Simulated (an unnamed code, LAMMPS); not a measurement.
# A ladder of settings on aqueous N(CH3)4+ and HSO4-, 3.7 mol of salt per kg of water at 300 K (204 atoms), part 3 of 3

One fixed geometry of aqueous N(CH3)4+ and HSO4-, 3.7 mol of salt per kg of water at 300 K (204 atoms) is solved on a ladder of settings. A setting counts as converged where the r.m.s. difference of forces stays under 1 % of the r.m.s. force.

unnamed code; Kohn-Sham DFT, PBE+D3(BJ), PAW (set soft_2), plane waves.

The cell: 12 C, 3 N, 129 H, 57 O and 3 S. The network of contacts between molecules at the start is that of the classical potential that made the cell. The concentration wasn't checked against solubility and may exceed it. The density was typed from a rule of thumb and may lie off the real one at this temperature. Only the Γ point is sampled, in a cell whose shortest periodic width is 13 Å.

So far. Step 9 (Cutoff 250 eV): Forces differ from the reference by 178 meV/Å r.m.s., 26 % of their size, far over a tolerance of 1 %; the energy by +614 meV/atom, the pressure by -0.23 GPa and the gap by -0.15 eV. The setting is coarser than the default on purpose. Step 10 (Functional revPBE+D3(BJ)): Forces differ from the reference by 59 meV/Å r.m.s., 8.7 % of their size; the pressure by +0.33 GPa and the gap by +0.22 eV.

## (11) Functional LDA (no dispersion)

LDA has no gradient correction and tends to overbind. Besides, the dispersion term is dropped.

This step: Kohn-Sham DFT, LDA, PAW (set soft_2), plane waves (unnamed code).

Contents of input.yaml:

```yaml
crystal:
  lattice:
    - [12.54068, 0.0, 0.0]
    - [0.0, 12.54068, 0.0]
    - [0.0, 0.0, 12.54068]
  atoms:
    [... the 204 atom lines of step 3 ...]
kpoints:
  mp_grid: { grid: [1, 1, 1] }
hamiltonian:
  xc: lda
scf:
  occupations: { method: fixed }
output:
  forces: true
  stress: true
  populations: true
  dos:
    method: { smearing: { sigma: 0.15 } }
    de: 0.1
    projected: { site_lists: { C: [C], H: [H], "N": ["N"], O: [O], S: [S] } }
  eigenvalues: true
```

Launch:

```bash
> dft run input.yaml --threads 8 --pin off --max-ram 15872MiB --backend cpu --events-out ev --progress --plain --runs-dir out
```

Numbers of over 12 decimals in the logs are rounded to 6 here.

The log of the run:

```text
[...]
Crystal: 204 atoms, lattice volume = 1972.256 Å³
Basis set: ecut = 420 eV, 38497 PW (Γ)
Bands: 480, of which v1, the nominal top of the filled ones, is band 276 counted from 1 (275 counted from 0)
Symmetry: 1 space group operations
[...]
k-points: 1
[...]
SCF iter   1: F=—  HF=-40325.635603 eV  |F-HF|=—  |Δ(HF+E_count)|=         —  Δρ=8.61e-3  dr2=1.03e0  ethr=1.77e-3  ⟨swp⟩=4.0  Hψ=1867  notcnv=0  defer=199
[...]
SCF iter   9: F=—  HF=-40325.281295 eV  |F-HF|=—  |Δ(HF+E_count)|=   1.22e-7  Δρ=2.38e-6  dr2=1.29e-7  ethr=3.90e-10  ⟨swp⟩=2.0  Hψ=558  notcnv=0  defer=197
SCF iter  10: F=-40325.281295 eV  HF=-40325.281295 eV  |F-HF|=6.50e-9  |Δ(HF+E_count)|=   1.27e-7  Δρ=1.23e-6  dr2=3.03e-8  ethr=1.81e-11  ⟨swp⟩=17.0  Hψ=3525  notcnv=0
SCF 1 converged in 10 iterations: F = -40325.281295 eV  dr2 = 3.03e-8
[...]
SCF converged after 10 iterations
Free energy (F): -40325.281295 eV
[...]
Internal energy: -40325.281295 eV  (E = F + TS)
E sigma→0 (E₀):  -40325.281295 eV
Fermi energy:    -1.938441 eV
[...]
Σ components = -40325.281295   (vs F -40325.281295, Δ=0.00e0)
--- Forces (eV/Å), atoms counted from 1 ---
  atom   1  C     -0.24836848     1.48277297    -0.28180664
  atom   2  N     -0.55026170     1.34954279    -0.23582115
  atom   3  C     -0.74233196    -1.34870363     0.41861203
  atom   4  C     -0.48271194     1.96933186    -1.58433957
[...]
atom 204  H     -0.40454268    -0.88004900     0.60978119
  max |Σ_I F_I| component: 1.81e-4 eV/Å
--- Stress (GPa, compression-positive) ---
       -0.921828      -0.316610      -0.716262
       -0.316610      -1.873578       0.129672
       -0.716262       0.129672      -2.818622
  P = ⅓ Tr σ = -1.8713 GPa (-18.713 kbar)
--- Band table (eV) ---
[...]
--- Löwdin populations: 204 sites ---
  site symbol       q [e]
     0      C      4.3573
     1      N      4.8392
     2      C      4.3782
[...]
203      H      0.6072
  spilling = 0.012766 (of n_electrons = 552.000000)
```

Elapsed: 13 s, on 8 threads of Intel Xeon Platinum 8488C (Sapphire Rapids), shared host; peak memory 2.8 GiB.

Keys that differ from the reference: hamiltonian.dispersion removed and hamiltonian.xc = "lda".

Forces differ from the reference by 223 meV/Å r.m.s., 33 % of their size; the pressure by -1.6 GPa and the gap by -0.25 eV.

## (12) What each setting buys

Differences are against the plane-wave reference (Kohn-Sham DFT, PBE+D3(BJ), PAW (set soft_2), plane waves), whose r.m.s. force component is 0.678 eV/Å. Energies are set beside the reference only for runs with its functional, potentials and electron count. The program adds a Pulay correction for the finite basis to its stress, so pressure follows the cutoff otherwise than in a code without one. Times are for 8 threads of Intel Xeon Platinum 8488C (Sapphire Rapids), shared host. The reference's time includes ELF and grids, which some other runs skip.

| run | Δ force, r.m.s. (meV/Å) | share of r.m.s. force (%) | Δ energy (meV/atom) | Δ pressure (GPa) | Δ gap (eV) | cycles | time | host memory (GiB) |
| --- | --- | --- | --- | --- | --- | --- | --- | --- |
| reference | - | - | - | - | - | 9 | 15 s | 3.0 |
| support functions medium | 10.7 | 1.59 | -5.34 | -0.066 | 5.0e-4 | 13 | 79 s | 3.8 |
| dispersion D3(BJ)+ATM | 0.28 | 0.0413 | - | 0.0635 | 0 | 9 | 15 s | 3.0 |
| support functions high | 10.6 | 1.56 | -5.41 | -0.0683 | 8.0e-4 | 19 | 5.2 min | 13 |
| own harder PAW set (930 eV) | 10.4 | 1.53 | - | -0.0459 | 0.0051 | 12 | 47 s | 9.1 |
| cutoff 350 eV | 15.3 | 2.26 | 34.9 | 0.0755 | -0.0099 | 9 | 10 s | 2.4 |
| cutoff 250 eV | 178 | 26.3 | 614 | -0.227 | -0.153 | 10 | 7.7 s | 1.7 |
| functional revPBE+D3(BJ) | 58.9 | 8.70 | - | 0.327 | 0.223 | 9 | 14 s | 3.0 |
| functional LDA (no dispersion) | 223 | 32.9 | - | -1.58 | -0.248 | 10 | 13 s | 2.8 |

## (13) The reference in detail

With the settings judged, the reference run is read for its physics.

Neighbours are counted within 1.21 Å (H-O), 1.34 Å (H-C), 1.98 Å (O-S), 1.79 Å (C-N).

Length of the force by element and coordination:

| element | coordination | atoms | mean length of the force (eV/Å) | spread | least | most |
| --- | --- | --- | --- | --- | --- | --- |
| C | all | 12 | 1.65 | 0.799 | 0.792 | 2.98 |
| H | all | 129 | 0.973 | 0.406 | 0.260 | 3.16 |
| N | all | 3 | 1.66 | 0.480 | 1.13 | 2.29 |
| O | all | 57 | 0.894 | 0.715 | 0.163 | 3.42 |
| O | 1 | 9 | 1.83 | 0.825 | 1.09 | 3.42 |
| O | 2 | 48 | 0.718 | 0.533 | 0.163 | 2.93 |
| S | all | 3 | 2.04 | 0.620 | 1.20 | 2.67 |

Löwdin charges by element and coordination (they lack the spilled electrons, 0.036 e an atom on average):

| element | coordination | atoms | mean charge (e) | spread | least | most |
| --- | --- | --- | --- | --- | --- | --- |
| C | all | 12 | -0.343 | 0.0183 | -0.382 | -0.315 |
| H | all | 129 | 0.340 | 0.0769 | 0.201 | 0.411 |
| N | all | 3 | 0.152 | 0.0062 | 0.147 | 0.161 |
| O | all | 57 | -0.709 | 0.0299 | -0.801 | -0.610 |
| O | 1 | 9 | -0.748 | 0.0275 | -0.801 | -0.712 |
| O | 2 | 48 | -0.701 | 0.024 | -0.739 | -0.610 |
| S | all | 3 | 2.53 | 0.0197 | 2.51 | 2.56 |

Density of states as counts of states in windows of 1 eV (from the Fermi level), total and the larger projections:

| from (eV) | to (eV) | total | O p | H s | C p |
| --- | --- | --- | --- | --- | --- |
| -14 | -13 | 0.0 | 0.0 | 0.0 | 0.0 |
| -13 | -12 | 15.4 | 0.0 | 3.9 | 0.6 |
| -12 | -11 | 2.6 | 0.0 | 0.7 | 0.1 |
| -11 | -10 | 2.0 | 1.0 | 0.2 | 0.0 |
| -10 | -9 | 8.6 | 1.9 | 2.3 | 0.9 |
| -9 | -8 | 4.3 | 1.7 | 0.9 | 0.3 |
| -8 | -7 | 29.3 | 17.9 | 7.1 | 1.1 |
| -7 | -6 | 71.0 | 38.1 | 18.9 | 7.3 |
| -6 | -5 | 24.8 | 16.9 | 4.8 | 0.3 |
| -5 | -4 | 24.8 | 10.3 | 4.9 | 7.6 |
| -4 | -3 | 67.3 | 30.5 | 13.4 | 16.6 |
| -3 | -2 | 53.0 | 41.7 | 3.8 | 2.9 |
| -2 | -1 | 49.4 | 46.4 | 0.7 | 0.2 |
| -1 | 0 | 76.1 | 74.5 | 0.3 | 0.2 |
| 0 | 1 | 3.3 | 3.3 | 0.0 | 0.0 |
| 1 | 4 | 0.0 | 0.0 | 0.0 | 0.0 |
| 4 | 5 | 2.0 | 0.1 | 1.2 | 0.0 |

With fixed occupations the program's Fermi level is the highest filled level; weight inside the gap is the broadening of levels at its edges.

Between -25 and -14 eV lie 120 more states.

The levels nearest the highest filled one (over half full), pooled over k-points and spins:

| level less the highest filled one (eV) | occupation |
| --- | --- |
| -0.163 | 2 |
| -0.108 | 2 |
| -0.0941 | 2 |
| -0.0477 | 2 |
| -0.0088 | 2 |
| 0 | 2 |
| 4.52 | 0 |
| 5.56 | 0 |
| 5.68 | 0 |
| 5.76 | 0 |
| 5.80 | 0 |
| 5.85 | 0 |

Valence density in the bc plane at fractional x = 0.134, with atoms of N and C and H and O within 0.2 Å of it. It is the smooth field of the valence electrons, not physical close to the nuclei.

Ten steps, logarithmic in the rise over the least value, from '0' (0.0 e/Å³) to '9' (5.7 e/Å³), each cell a mean:
```
455543257776421111110111000001124443
333221247898532333210000000001135553
110000124786435665421000000001234432
000000012343224666421000000023553211
000000000000012344310000001357864200
000000000000000111110000002489974210
111111111111000012210000001468875311
344212233443211123321000001234554323
664211235675321234421000000101112346
643111124664321235531000000000001346
321000012332110124421000000011101123
110000001111000011111000001233321111
000000000001100000000000011367742000
000000000011110011110000002467742000
000000001122221235531000001244421000
000000011223433457642000011122110000
000000011246776677642101223321000000
000000011247887677753111344432000000
000000001246775446652101245553100000
000000013456764223331101123443321000
000000125777775211011111111246654210
011111124555664210012343211247776421
234432111222221100012564311135555421
345653223332110000012343211122223222
```
Columns run along b (12.5 Å), rows up along c (12.5 Å). Atoms in or near the plane, at fractional coordinates: N at (0.35, 0.26), C at (0.47, 0.28), H at (0.24, 0.13), H at (0.49, 0.36), O at (0.82, 0.75), H at (0.85, 0.82), H at (0.90, 0.07), H at (0.60, 0.05), H at (0.21, 0.96), H at (0.41, 0.87).

ELF in the bc plane at fractional x = 0.134, with atoms of N and C and H and O within 0.2 Å of it. It is the smooth field of the valence electrons, not physical close to the nuclei.

Values in units of 1e-1, 13 rows by 16 columns, each cell a mean:
```
5.3 5.1 2.4 8.0 7.5 6.8 1.7 1.9 1.0 0.2 0.4 0.1 0.1 1.9 6.3 4.2
0.6 0.6 0.4 4.6 7.9 4.7 6.7 7.4 5.3 1.4 0.0 0.0 0.7 3.4 4.1 3.5
0.1 0.1 0.1 0.7 1.8 0.6 2.3 4.8 4.5 1.2 0.0 1.5 5.8 7.9 4.5 0.4
1.8 1.0 1.3 1.0 2.1 0.7 0.2 1.7 2.1 0.3 0.1 1.9 7.3 7.1 6.8 1.0
7.6 3.4 1.3 3.6 8.0 4.5 1.0 3.6 3.3 0.7 0.0 0.1 0.8 1.8 2.6 5.4
5.4 1.1 0.1 2.7 5.9 3.2 0.7 5.2 3.9 0.4 0.0 0.1 0.3 0.4 1.9 6.7
1.0 0.2 0.0 0.4 0.7 0.4 0.1 0.5 0.4 0.2 0.0 0.9 4.4 6.3 2.2 0.8
0.0 0.0 0.0 0.2 1.0 1.6 0.5 5.0 5.3 0.8 0.1 1.9 6.5 6.8 3.2 0.2
0.0 0.0 0.2 0.8 1.2 3.3 3.2 7.8 8.2 1.7 0.7 1.7 1.3 1.2 0.5 0.0
0.0 0.0 0.1 0.3 2.2 5.7 6.6 5.0 6.5 1.6 3.5 6.8 5.3 1.3 0.1 0.0
0.1 0.1 0.6 5.6 6.3 6.0 4.1 3.5 6.3 1.2 1.0 3.0 5.1 3.1 1.3 0.2
1.7 3.6 1.2 6.3 7.6 6.7 7.3 1.0 0.5 3.6 3.4 0.5 5.0 7.9 7.6 2.5
4.3 7.0 3.9 2.2 2.2 1.9 1.5 0.2 0.6 5.4 5.4 1.0 2.5 3.6 3.8 1.2
```
Columns run along b (12.5 Å), rows up along c (12.5 Å). Atoms in or near the plane, at fractional coordinates: N at (0.35, 0.26), C at (0.47, 0.28), H at (0.24, 0.13), H at (0.49, 0.36), O at (0.82, 0.75), H at (0.85, 0.82), H at (0.90, 0.07), H at (0.60, 0.05), H at (0.21, 0.96), H at (0.41, 0.87).

Mean Löwdin charges: C -0.34, H +0.34, N +0.15, O -0.71, S +2.53 e (they miss 1.3 % of the electrons, so they add up to more than the cell's charge). The largest share in the top eV of filled states is O p (99 % of the projected weight), and in the lowest eV of empty states H s (66 % of the projected weight).

## (14) Distances and neighbours

These statistics describe the geometry on which the runs were made.

Density 1.11 g/cm³, 9.668 Å³ an atom.

Pair distribution functions g(r), in bins of 0.2 Å:

| r (Å) | total | H-H | H-O | H-C | H-N | H-S | O-O |
| --- | --- | --- | --- | --- | --- | --- | --- |
| 0.90 | 1.71 | 0.00 | 4.83 | 0.00 | 0.00 | 0.00 | 0.00 |
| 1.10 | 2.93 | 0.00 | 5.10 | 15.35 | 0.00 | 0.00 | 0.00 |
| 1.30 | 0.00 | 0.00 | 0.00 | 0.00 | 0.00 | 0.00 | 0.00 |
| 1.50 | 0.48 | 0.00 | 0.18 | 0.00 | 0.00 | 0.00 | 0.00 |
| 1.70 | 1.30 | 2.20 | 1.20 | 0.00 | 0.00 | 0.00 | 0.00 |
| 1.90 | 0.63 | 0.73 | 0.94 | 0.00 | 0.52 | 0.00 | 0.00 |
| 2.10 | 0.73 | 0.69 | 0.38 | 0.00 | 15.55 | 1.39 | 0.00 |
| 2.30 | 0.58 | 0.97 | 0.22 | 0.09 | 0.41 | 0.00 | 0.88 |
| 2.50 | 0.88 | 1.13 | 0.30 | 1.59 | 0.00 | 0.62 | 1.32 |
| 2.70 | 1.05 | 0.97 | 0.53 | 3.23 | 0.00 | 1.71 | 2.61 |
| 2.90 | 0.96 | 0.96 | 0.99 | 0.61 | 0.00 | 1.67 | 1.73 |
| 3.10 | 0.92 | 0.96 | 1.22 | 0.16 | 0.00 | 1.27 | 0.76 |
| 3.30 | 1.00 | 0.74 | 1.40 | 1.65 | 0.00 | 0.55 | 0.62 |
| 3.50 | 1.20 | 1.20 | 1.36 | 1.46 | 0.00 | 0.84 | 0.51 |
| 3.70 | 1.11 | 1.15 | 1.17 | 1.07 | 0.30 | 0.45 | 1.09 |
| 3.90 | 1.01 | 1.14 | 0.90 | 0.77 | 0.39 | 0.94 | 1.04 |
| 4.10 | 1.02 | 1.10 | 0.92 | 0.81 | 1.20 | 1.57 | 0.98 |
| 4.30 | 1.01 | 1.04 | 1.01 | 0.69 | 0.99 | 1.10 | 1.13 |
| 4.50 | 0.96 | 0.90 | 0.97 | 0.78 | 1.31 | 1.31 | 1.03 |
| 4.70 | 0.96 | 0.84 | 1.04 | 0.90 | 1.38 | 1.10 | 1.20 |
| 4.90 | 0.98 | 0.90 | 0.99 | 1.02 | 1.94 | 1.09 | 1.12 |
| 5.10 | 1.02 | 1.00 | 1.06 | 0.83 | 0.93 | 0.93 | 1.17 |
| 5.30 | 0.96 | 0.92 | 1.01 | 0.95 | 1.52 | 0.93 | 0.76 |
| 5.50 | 0.98 | 1.03 | 0.92 | 0.97 | 0.88 | 1.22 | 0.88 |
| 5.70 | 0.98 | 1.01 | 1.00 | 1.04 | 0.69 | 1.05 | 0.64 |
| 5.90 | 1.05 | 1.06 | 1.08 | 0.99 | 0.69 | 1.05 | 0.93 |
| 6.10 | 1.04 | 1.06 | 1.04 | 1.04 | 0.65 | 1.36 | 0.94 |

Bonds by pair of elements; cutoffs follow the first minimum of g(r), held within bounds set by covalent radii, and pairs that aren't listed don't count as bonded:

| pair A-B | cutoff (Å) | bonds | mean length (Å) | spread (Å) | shortest (Å) | B about A | A about B |
| --- | --- | --- | --- | --- | --- | --- | --- |
| H-O | 1.21 | 93 | 1.00 | 0.004 | 1 | 0.721 | 1.63 |
| H-C | 1.34 | 36 | 1.09 | 0.028 | 1.01 | 0.279 | 3 |
| O-S | 1.98 | 12 | 1.47 | 0.051 | 1.42 | 0.211 | 4 |
| C-N | 1.79 | 12 | 1.50 | 0.029 | 1.44 | 1 | 4 |

How many atoms have how many bonded neighbours:

| element | mean | 1 | 2 | 4 |
| --- | --- | --- | --- | --- |
| C | 4 | 0 | 0 | 12 |
| H | 1 | 129 | 0 | 0 |
| N | 4 | 0 | 0 | 3 |
| O | 1.84 | 9 | 48 | 0 |
| S | 4 | 0 | 0 | 3 |

Bond angles, per cent of each kind in bins of 5°:

| angle (°) | H-O-H | H-C-H | H-C-N | C-N-C | O-S-O |
| --- | --- | --- | --- | --- | --- |
| 95–100 | 0.0 | 5.6 | 0.0 | 0.0 | 5.6 |
| 100–105 | 0.0 | 8.3 | 25.0 | 5.6 | 44.4 |
| 105–110 | 100.0 | 30.6 | 50.0 | 61.1 | 5.6 |
| 110–115 | 0.0 | 36.1 | 22.2 | 33.3 | 5.6 |
| 115–120 | 0.0 | 16.7 | 2.8 | 0.0 | 38.9 |
| 120–125 | 0.0 | 2.8 | 0.0 | 0.0 | 0.0 |

Bond angles (no mean is given where the spread exceeds 20°):

| angle | count | mean (°) | spread (°) |
| --- | --- | --- | --- |
| H-O-H | 45 | 110 | 0 |
| H-C-H | 36 | 111 | 4.8 |
| H-C-N | 36 | 108 | 3.9 |
| C-N-C | 18 | 110 | 2.2 |
| O-S-O | 18 | 109 | 6.5 |

Hydrogen bonds between water molecules (O–O under 3.5 Å, H–O···O angle under 30°):

| hydrogen bonds to other water | molecules |
| --- | --- |
| 0 | 0 |
| 1 | 1 |
| 2 | 10 |
| 3 | 21 |
| 4 | 13 |

Bond length by coordination (bonds to H left out):

| element | coordination | atoms | mean bond length (Å) |
| --- | --- | --- | --- |
| O | 1 | 9 | 1.44 |
| O | 2 | 3 | 1.55 |

For some of the pairs, g(r) has its first main peak near 1.6 Å (H-H), 1.0 Å (H-O), 1.1 Å (H-C), 2.1 Å (H-N) and 2.8 Å (O-O). By these cutoffs all C atoms have 4, all H atoms have 1, all N atoms have 4 and 84 % of O atoms have 2 bonded neighbours. The 45 water molecules hold 3.02 hydrogen bonds each to other water on average, with a mean O–O distance of 2.87 Å.

A closer look about O67, which bears the longest force: 10 atoms, nearest first, numbered in the order of the input, with positions taken from that point.

| atom | x | y | z | distance (Å) | bonds | Löwdin charge (e) | Fx | Fy | Fz (eV/Å) |
| --- | --- | --- | --- | --- | --- | --- | --- | --- | --- |
| O67 | 0.00 | 0.00 | 0.00 | 0.00 | 1 | -0.77 | -2.76 | 1.99 | 0.40 |
| S65 | 0.86 | -1.08 | -0.34 | 1.42 | 4 | 2.56 | 1.48 | -1.27 | 1.10 |
| H156 | -1.48 | -0.05 | -0.70 | 1.64 | 1 | 0.38 | -0.43 | -0.23 | 0.08 |
| H69 | 2.10 | 0.25 | 0.80 | 2.26 | 1 | 0.41 | 0.34 | -0.83 | -0.08 |
| O64 | 2.21 | -0.55 | 0.19 | 2.29 | 2 | -0.69 | 2.21 | 1.53 | 1.19 |
| O68 | 1.10 | -1.31 | -1.73 | 2.43 | 1 | -0.80 | 0.09 | -0.01 | -3.19 |
| O66 | 0.66 | -2.33 | 0.35 | 2.45 | 1 | -0.78 | -0.86 | -0.70 | 1.16 |
| H48 | -1.20 | 2.22 | -0.57 | 2.58 | 1 | 0.22 | -0.52 | 0.15 | 0.31 |
| O154 | -2.39 | -0.37 | -0.95 | 2.60 | 2 | -0.70 | -1.40 | 0.65 | 0.01 |
| H46 | 0.48 | 2.57 | -0.10 | 2.62 | 1 | 0.22 | -0.16 | 0.19 | -0.15 |

The column of bonds counts only the pairs H-O within 1.21 Å, H-C within 1.34 Å, O-S within 1.98 Å, C-N within 1.79 Å; other neighbours, such as metal atoms beside each other in a compound, aren't counted, and periodic images can show an atom twice.

## (15) Results

```
free energy per atom                             : -202.3839 eV/atom
pressure                                         : -0.2944 GPa
r.m.s. force component                           : 0.6775 eV/Å
gap (highest filled to lowest empty level) : 4.519 eV
wall time of the 9 DFT runs                      : 8.5 min
```

What this shows: No finished run tests a higher cutoff or a denser k-mesh on its own, so convergence there is open. Of the numerical variants, support functions high (1.6 %), support functions medium (1.6 %), cutoff 350 eV (2.3 %) and cutoff 250 eV (26 %) lie over 1 %. Among the changes of functional, dispersion, potentials or spin set against this reference, functional LDA (no dispersion) moves the forces most, by 223 meV/Å r.m.s. (33 %). At 204 atoms the fastest of the runs at a preset level, support functions medium, takes roughly 5.4 times the time of plane waves (whose run also made extra analyses, so the like-for-like ratio is larger), in 13 SCF cycles against 9. In energy the support functions at preset levels lie below plane waves at 420 eV. Their grid holds more waves than that cutoff, so part of the difference is likely the reference's own basis error.

Between filled and empty levels lie 4.52 eV (at Γ alone); a semilocal functional tends to put such gaps too low. In a disordered cell it changes from sample to sample and from frame to frame. Counting bonds as in the table, all C atoms have 4, all H atoms have 1, all N atoms have 4 and 84 % of O atoms have 2 bonded neighbours. The 45 water molecules hold 3.02 hydrogen bonds each to other water on average, with a mean O–O distance of 2.87 Å.

**Limits.** The force components of 0.68 eV/Å r.m.s. come partly from thermal motion and partly from the difference between the classical potential and DFT, above all in bond lengths inside molecules. The pressure of a single frame lacks the kinetic term.

[Logs are printed without paths, hosts, clocks, repeated set-up lines and the standing remarks that a program may print on its own settings, such as how far it seeks lower states.]

[Hosts, paths, dates, database ids (printed as entryN), source tags and the programs' standing remarks are cut or masked in the printed files.]
